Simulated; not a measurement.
# Phonon-limited resistivity of TaCr2 in the C11b ordering, part 3 of 4

Each step names its level of theory.

So far, coupling constant λ: step 6 (coupling and resistivity: q 2×2×2, k 6×6×6, scattering 8×8×8) 0.244. Also log mean phonon energy ħω_log (meV): step 6 21.6.

The structure was built from a prototype and need not be the compound's stable phase.

### Step 7. Electron–phonon run: q 2×2×2, k 8×8×8, scattering 12×12×12

Level of this step: DFT PBE, scalar-relativistic, plane waves, PAW.

The next rung changes the k mesh of the density and its response; the scattering mesh, which samples the Fermi surface.

The input, input.yaml:

```yaml
crystal:
  lattice:
    - [3.008906086, 0.0, 0.0]
    - [0.0, 3.008906086, 0.0]
    - [1.504453043, 1.504453043, 4.5785955505]
  atoms:
    - { symbol: Ta, position: [0.0, 0.0, 0.0] }
    - { symbol: Cr, position: [0.6763970599, 0.6763970599, 0.6472058802] }
    - { symbol: Cr, position: [0.3236029401, 0.3236029401, 0.3527941198] }
kpoints:
  mp_grid: { grid: [8, 8, 8] }
hamiltonian:
  xc: pbe
scf:
  occupations: { method: methfessel_paxton, width: 0.2 }
output:
  eigenvalues: true
phonons:
  method: dfpt
  qmesh: [2, 2, 2]
  temperatures: { t_max: 1000, t_step: 50 }
  qpath:
    path:
      - [[0.0, 0.0, 0.0], [0.5, 0.5, 0.5], [0.5, 0.5, 0.75], [0.5, 0.0, 0.5], [0.0, 0.0, 0.0], [0.0, 0.0, 0.5], [0.44601629, 0.0, 0.72300815]]
      - [[0.55398371, 0.0, 0.27699185], [0.0, 0.0, 0.0]]
      - [[0.5, 0.5, 0.5], [0.55398371, 0.44601629, 0.5]]
      - [[0.44601629, 0.44601629, 0.94601629], [0.0, 0.0, 0.5]]
    npoints: 10
  electrical_resistivity:
    mesh: [12, 12, 12]
    temperatures: [20.0, 50.0, 77.0, 100.0, 150.0, 200.0, 300.0, 400.0, 600.0, 800.0]
```

The run is started by

```
$ dft run input.yaml --threads 4 --pin off --max-ram 8192MiB --backend cpu --events-out ev --progress --plain --runs-dir out
```

Numbers of over 12 decimals in the logs are rounded to 6 here.

The log of the run:

```text
[...]
Crystal: 3 atoms, lattice volume = 41.452 Å³
Basis set: ecut = 420 eV, 787 PW (Γ), exchange–correlation on 72×72×72 points (8 copies of the dense FFT grid, shifted against one another)
Bands: 25, of which v1, the nominal top of the filled ones, is band 21 counted from 1 (20 counted from 0)
Symmetry: 16 space group operations
k-points: 59 of 512
[...]
400.00      1.1394e1              no      1.0339e1      1.0339e1      1.3503e1        1.1836e1          1.1822e1
    600.00      1.7799e1              no      1.6116e1      1.6116e1      2.1163e1        1.8507e1          1.8445e1
    800.00      2.4390e1              no      2.2044e1      2.2044e1      2.9083e1        2.5490e1          2.5255e1
[...]
vibrations of 8 cells: unjudged by the run; compare a larger repeat
[...]
[key lines of the parts left out:]
SCF converged after 9 iterations
Free energy (F): -16687.688073 eV
Fermi energy:    18.906667 eV
```

It took 2.4 min on 4 threads of Arm Neoverse V2, shared host; peak memory 1.3 GiB; 9 min of CPU time.

Numbers from this step:

- zero point energy: 0.1172 eV/cell
- highest frequency, solved or plainly interpolated: 339.8 cm⁻¹
- Debye temperature (second moment): 409 K
- resistivity at 300 K: 8.171 μΩ cm, mean of the axes
- coupling constant λ: 0.2115
- density of states at the Fermi level: 0.7548 states/eV a spin and cell
- log mean phonon energy ħω_log: 22.03 meV
- transport coupling constant λ_tr: 0.2141, 0.2141, 0.2055 (xx, yy, zz)
- Drude plasma energy: 5.61, 5.61, 4.862 eV (xx, yy, zz)
- resistivity times mean free path: 9.144, 9.144, 11.55 × 10⁻¹⁶ Ω m² (xx, yy, zz)
- second-moment phonon energy ħω₂: 26.03 meV, from the broadened α²F curve

The Eliashberg function α²F has structure finer than the step of the table below, so its rows give means over 1 meV, whole bins alone (the curve runs from 0.165 to 42.0 meV). Peaks (meV: height): α²F 16.9: 0.0684, 21.6: 0.105, 28.8: 0.253, 31.4: 0.256, 32.4: 0.318, 35.4: 0.167; α²F tr 16.6: 0.0736, 21.6: 0.0925, 28.8: 0.280, 31.4: 0.287, 32.4: 0.276, 34.4: 0.175.

The Eliashberg function α²F by phonon energy; means over each step:

```tsv
phonon energy (meV)	α²F	α²F tr
1	2.0e-5	9.5e-7
2	4.4e-4	1.4e-4
3	0.00120	4.7e-4
4	0.00210	0.00106
5	0.00312	0.00200
6	0.00461	0.00346
7	0.00725	0.00611
8	0.0103	0.00966
9	0.0145	0.0143
10	0.0198	0.0198
11	0.0229	0.0242
12	0.0272	0.0294
13	0.0386	0.0406
14	0.0545	0.0556
15	0.0526	0.0557
16	0.0617	0.0664
17	0.0587	0.0605
18	0.0296	0.0320
19	0.0297	0.0318
20	0.0413	0.0409
21	0.0782	0.0729
22	0.0831	0.0683
23	0.0592	0.0504
24	0.0554	0.0530
25	0.0417	0.0445
26	0.0405	0.0435
27	0.0673	0.0656
28	0.115	0.127
29	0.212	0.227
30	0.192	0.195
31	0.229	0.241
32	0.226	0.227
33	0.113	0.103
34	0.108	0.123
35	0.151	0.161
36	0.119	0.116
37	0.0686	0.0691
38	0.0341	0.0353
39	0.0359	0.0320
40	0.0374	0.0279
41	0.0261	0.0151
```

By its own test the run is not converged in the mesh. λ = 0.211 and 8.17 μΩ cm at 300 K, against 0.244 and 8.59 in the run with q 2×2×2, k 6×6×6, scattering 8×8×8 (-13.2 % and -4.9 %). The run's own test puts 39 % between its two finest meshes on the component of the resistivity at 300 K that moves most, more than that change.

### Step 8. Coupling and resistivity, another input

A variant of the input.

Changes to input.yaml since step 7:

```diff
@@ -10,3 +10,3 @@
 kpoints:
-  mp_grid: { grid: [8, 8, 8] }
+  mp_grid: { grid: [6, 6, 6] }
 hamiltonian:
@@ -15,2 +15,3 @@
   occupations: { method: methfessel_paxton, width: 0.2 }
+  max_iter: 70
 output:
@@ -29,3 +30,5 @@
   electrical_resistivity:
-    mesh: [12, 12, 12]
+    mesh: [8, 8, 8]
     temperatures: [20.0, 50.0, 77.0, 100.0, 150.0, 200.0, 300.0, 400.0, 600.0, 800.0]
+  electron_occupations: "off"
+  amplitude: 0.01
```

The log of the run:

```text
Error: invalid value for `phonons.amplitude`: set with method: dfpt — a finite-displacement knob (the displacement step); dfpt computes the analytic response in the run's own cell, with no displaced geometries; remove amplitude or use method: fd, without the keys that are dfpt's alone (method's entry in the input reference names them)
```

The job ended after 0.03 s (4 threads; peak memory 0.029 GiB).

The program refused the input before any cycle.

The program's message: “Error: invalid value for `phonons.amplitude`: set with method: dfpt — a finite-displacement knob (the displacement step); dfpt computes the analytic response in the run's own cell, with no displaced g …”

The fault put into the input: a finite-displacement key under linear response.

### Step 9. Resistivity: mass of Cr set to 54.596 u

In the harmonic theory a mass change moves the frequencies and leaves λ of an element unchanged.

Changes to input.yaml since step 8:

```diff
@@ -15,3 +15,2 @@
   occupations: { method: methfessel_paxton, width: 0.2 }
-  max_iter: 70
 output:
@@ -33,2 +32,2 @@
   electron_occupations: "off"
-  amplitude: 0.01
+  masses: [{ species: Cr, mass: 54.596 }]
```

The log of the run:

```text
[...]
Crystal: 3 atoms, lattice volume = 41.452 Å³
Basis set: ecut = 420 eV, 787 PW (Γ), exchange–correlation on 72×72×72 points (8 copies of the dense FFT grid, shifted against one another)
Bands: 25, of which v1, the nominal top of the filled ones, is band 21 counted from 1 (20 counted from 0)
Symmetry: 16 space group operations
k-points: 30 of 216
[...]
SCF iter   1: F=—  HF=-16687.684026 eV  |F-HF|=—  |Δ(HF+E_count)|=         —  Δρ=8.24e-3  dr2=4.95e-2  ethr=1.77e-3  ⟨swp⟩=4.5  Hψ=5281  notcnv=0
[...]
SCF iter   9: F=-16687.682193 eV  HF=-16687.682193 eV  |F-HF|=7.28e-12  |Δ(HF+E_count)|=  3.27e-11  S|Δr|=    0.00e0  Δρ=1.91e-7  dr2=8.97e-12  ethr=1.00e-12  ⟨swp⟩=7.8  Hψ=4005  notcnv=0
SCF 1 converged in 9 iterations: F = -16687.682193 eV  dr2 = 8.97e-12
[...]
Bands: 29, of which v1, the nominal top of the filled ones, is band 21 counted from 1 (20 counted from 0)
SCF iter   1: F=—  HF=-16687.684026 eV  |F-HF|=—  |Δ(HF+E_count)|=         —  Δρ=8.24e-3  dr2=4.95e-2  ethr=1.77e-3  ⟨swp⟩=4.5  Hψ=2868  notcnv=0
[...]
SCF iter   9: F=-16687.682193 eV  HF=-16687.682193 eV  |F-HF|=1.09e-11  |Δ(HF+E_count)|=  3.27e-11  S|Δr|=    0.00e0  Δρ=1.91e-7  dr2=9.08e-12  ethr=1.00e-12  ⟨swp⟩=2.0  Hψ=2020  notcnv=0
SCF 2 converged in 9 iterations: F = -16687.682193 eV  dr2 = 9.08e-12
[...]
SCF converged after 9 iterations
[...]
Free energy (F): -16687.682193 eV
[...]
Internal energy: -16687.678225 eV  (E = F + TS)
E sigma→0 (E₀):  -16687.681201 eV
Entropy (-TS):   -0.003968 eV (-1.323 meV/atom)
Fermi energy:    18.856286 eV
[...]
--- Band table (eV; the first three rows and the last of 30) ---
  k-point 0: bands = [... 17 lower, 18.4351, 18.4806, 18.4806, 19.5732, 19.5732, 20.6003, 20.6870, 20.7232, ... 4 higher]
  k-point 1: bands = [... 17 lower, 18.4733, 18.4733, 18.4927, 19.2740, 19.2740, 20.4720, 20.4791, 20.6227, ... 4 higher]
  k-point 2: bands = [... 17 lower, 18.4754, 18.4754, 18.6275, 18.8602, 18.8602, 19.8693, 20.2272, 20.4762, ... 4 higher]
  k-point 29: bands = [... 17 lower, 17.2532, 17.3921, 18.7424, 19.7244, 20.1464, 20.3849, 20.4010, 20.4984, ... 4 higher]
[...]
ASR residual: 2.667e-5 → 0.000e0 eV/Å²; symmetrization residual: 1.468e-8 eV/Å²
  ASR residual per site (eV/Å²): 2.67e-5 1.25e-5 1.25e-5
  Γ frequencies (cm⁻¹): 0.00 0.00 0.00 185.41 185.41 225.67 225.67 244.30 319.25
--- Phonons (arbitrary-q DFPT): 4 irreducible q on the 2×2×2 mesh ---
[...]
interpolated dispersion: 94 rows × 9 modes
[...]
--- Electrical resistivity: potentials and phonons of a 2×2×2 supercell ---
[...]
at the Fermi level of each mesh (of a tensor a third of its trace):
[...]
8×8×8                     0.8474              5.5820    0.2438    0.2438          21.235
          4×4×4                     0.7213              3.7582    0.1993    0.1984          22.581
  resistivity on the deck's mesh, µΩ·cm:
[...]
20.00     8.0357e-3             yes     7.3262e-3     7.3262e-3     9.4548e-3       2.0094e-2         1.0514e-2
     50.00     2.5023e-1              no     2.3789e-1     2.3789e-1     2.7490e-1       3.5121e-1         2.6650e-1
     77.00     8.3746e-1              no     7.9922e-1     7.9922e-1     9.1393e-1        1.0307e0         8.7117e-1
    100.00      1.5472e0              no      1.4757e0      1.4757e0      1.6903e0        1.7839e0          1.6034e0
    150.00      3.3348e0              no      3.1733e0      3.1733e0      3.6579e0        3.5853e0          3.4509e0
    200.00      5.1431e0              no      4.8869e0      4.8869e0      5.6556e0        5.3976e0          5.3199e0
    300.00      8.6234e0              no      8.1823e0      8.1823e0      9.5055e0        8.9335e0          8.9133e0
    400.00      1.2006e1              no      1.1382e1      1.1382e1      1.3255e1        1.2400e1          1.2404e1
    600.00      1.8716e1              no      1.7718e1      1.7718e1      2.0712e1        1.9317e1          1.9322e1
    800.00      2.5538e1              no      2.4149e1      2.4149e1      2.8316e1        2.6421e1          2.6352e1
[...]
vibrations of 8 cells: unjudged by the run; compare a larger repeat
[...]
```

Wall time 70 s (4 threads); peak memory 0.69 GiB.

Numbers from this step:

* zero point energy: 0.1146 eV/cell
* highest frequency, solved or plainly interpolated: 330.7 cm⁻¹
* Debye temperature (second moment): 399 K
* resistivity at 300 K: 8.623 μΩ cm, mean of the axes
* coupling constant λ: 0.2438
* density of states at the Fermi level: 0.8474 states/eV a spin and cell
* log mean phonon energy ħω_log: 21.23 meV
* transport coupling constant λ_tr: 0.2485, 0.2485, 0.2344 (xx, yy, zz)
* Drude plasma energy: 5.77, 5.77, 5.185 eV (xx, yy, zz)
* resistivity times mean free path: 8.763, 8.763, 9.813 × 10⁻¹⁶ Ω m² (xx, yy, zz)
* second-moment phonon energy ħω₂: 25.28 meV, from the broadened α²F curve

The Eliashberg function α²F has structure finer than the step of the table below, so its rows give means over 2 meV, whole bins alone (the curve runs from 0.16 to 40.8 meV). Peaks (meV: height): α²F 21.3: 0.119, 29.6: 0.256, 31.6: 0.560, 33.5: 0.232; α²F tr 21.0: 0.116, 28.7: 0.265, 31.6: 0.479, 33.5: 0.236.

Table of Eliashberg function α²F by phonon energy; means over each step:

```tsv
phonon energy (meV)	α²F	α²F tr
2	3.6e-4	2.2e-4
4	0.00288	0.00187
6	0.00643	0.00585
8	0.0118	0.0135
10	0.0245	0.0270
12	0.0427	0.0459
14	0.0662	0.0678
16	0.0614	0.0637
18	0.0431	0.0442
20	0.0549	0.0532
22	0.0879	0.0753
24	0.0550	0.0557
26	0.0775	0.0770
28	0.164	0.177
30	0.234	0.236
32	0.183	0.176
34	0.166	0.170
36	0.0914	0.0893
38	0.0450	0.0380
```

By its own test the run is not converged in the mesh. λ = 0.244 and 8.62 μΩ cm at 300 K, against 0.244 and 8.59 in the run with q 2×2×2, k 6×6×6, scattering 8×8×8 (+0.0 % and +0.4 %). By the run's own test λ moves by 18 % between its two finest scattering meshes.

### Step 10. Tight relaxation (PBE+D3(BJ), PAW)

The cell is relaxed again with the dispersion correction; in a dense metal this tests the correction and need not improve the cell.

This step: DFT PBE+D3(BJ), scalar-relativistic, plane waves, PAW.

The input, input.yaml:

```yaml
crystal:
  lattice:
    - [3.0094394533, 0.0, 0.0]
    - [0.0, 3.0094394533, 0.0]
    - [1.5047197267, 1.5047197267, 4.5776882451]
  atoms:
    - { symbol: Ta, position: [0.0, 0.0, 0.0] }
    - { symbol: Cr, position: [0.6763781712, 0.6763781712, 0.6472436575] }
    - { symbol: Cr, position: [0.3236218288, 0.3236218288, 0.3527563425] }
kpoints:
  mp_grid: { grid: [10, 10, 10] }
hamiltonian:
  xc: pbe
  dispersion: d3bj
scf:
  occupations: { method: methfessel_paxton, width: 0.2 }
output:
  forces: true
  stress: true
  eigenvalues: true
relax:
  adjacent_minimum: "off"
  f_tol: 0.001
  max_steps: 60
  cell: { stress_tol: 0.01 }
```

The log of the run:

```text
[the first part of the log is left out]
  E_paw        = -10787.574700  (= ΣΔE_a)
  E_vpaw       = -593.518214  (= ΣTr[D̂ρ^β])
  E_aug_tail   = 0.000907  (compensation charges beyond the density's cutoff)
  E_ewald      = -4889.836002
  E_disp       = -1.692729  (pairwise vdW)
  E_smearing   = 0.002157  (= −TS)
  E_closure    = -0.000000  (closes the sum)
  Σ components = -16689.366844   (vs F -16689.366844, Δ=0.00e0)
--- Forces (eV/Å), atoms counted from 1 ---
  atom   1  Ta    -0.00000000     0.00000000     0.00000000
  atom   2  Cr     0.00000000     0.00000000     0.00024733
  atom   3  Cr    -0.00000000    -0.00000000    -0.00024733
  max |Σ_I F_I| component: 1.73e-18 eV/Å
--- Stress (GPa, compression-positive) ---
       -0.008033      -0.000000      -0.000000
       -0.000000      -0.008033      -0.000000
       -0.000000      -0.000000      -0.008963
  P = ⅓ Tr σ = -0.0083 GPa (-0.083 kbar)
--- Band table (eV; the first three rows and the last of 102) ---
[...]
--- Relaxed structure (6 steps of the walk, 6 accepted, 1 SCFs on fresh bases) ---
[...]
cell:  # Å, volume = 40.2826 Å³
    - [2.980207, -1.2171068902113928e-18, -1.627568346416256e-11]
    - [-1.217106890204803e-18, 2.980207, -1.6275682257455577e-11]
    - [1.490103, 1.490103, 4.535492]
  atoms:
    - { symbol: Ta, position: [0, 0, 0] }
    - { symbol: Cr, position: [0.676359, 0.676359, 0.647282] }
    - { symbol: Cr, position: [0.323641, 0.323641, 0.352718] }
```

Wall time 9 s (4 threads); peak memory 0.41 GiB.

Relaxation path:

```tsv
step	energy less that of the first step (eV)	largest force component (eV/Å)	pressure (GPa)	volume (Å³)
1	0.0000	0.0041	-6.62	41.46
2	-0.0125	0.2568	4.70	39.54
3	-0.0252	0.0129	-0.23	40.32
4	-0.0254	0.0235	-0.11	40.30
5	-0.0254	0.0084	-0.02	40.28
6	-0.0254	0.0002	0.00	40.28
7	-0.0249	0.0002	-0.01	40.28
```

The log counts 1 steps on a newly chosen plane-wave basis, not all of them marked here; energy and pressure can jump at such steps.

```tsv
conventional cell, symmetrised	before	after	change
a (Å)	3.009	2.980	-1.0 %
b (Å)	3.009	2.980	-1.0 %
c (Å)	9.155	9.071	-0.9 %
volume (Å³/atom)	13.82	13.43	-2.8 %
```

The relaxed structure:

```xyz
3
Lattice="2.9802 0.0000 0.0000 0.0000 2.9802 0.0000 1.4901 1.4901 4.5355" Properties=species:S:1:pos:R:3 pbc="T T T"
Ta    0.0000    0.0000    0.0000
Cr    2.9802    2.9802    2.9357
Cr    1.4901    1.4901    1.5998
```

Numbers from this step:

```
pressure        : -0.008343 GPa
volume per atom : 13.43 Å³
```

The largest force is now 2.5e-4 eV/Å and the largest stress component 0.0090 GPa, small enough for phonons.

[end of part 3 of 4]

[Logs are printed without paths, hosts, clocks, repeated set-up lines and the standing remarks that a program may print on its own settings, such as how far it seeks lower states.]

[Hosts, paths, dates, database ids (printed as entryN), source tags and the programs' standing remarks are cut or masked in the printed files.]
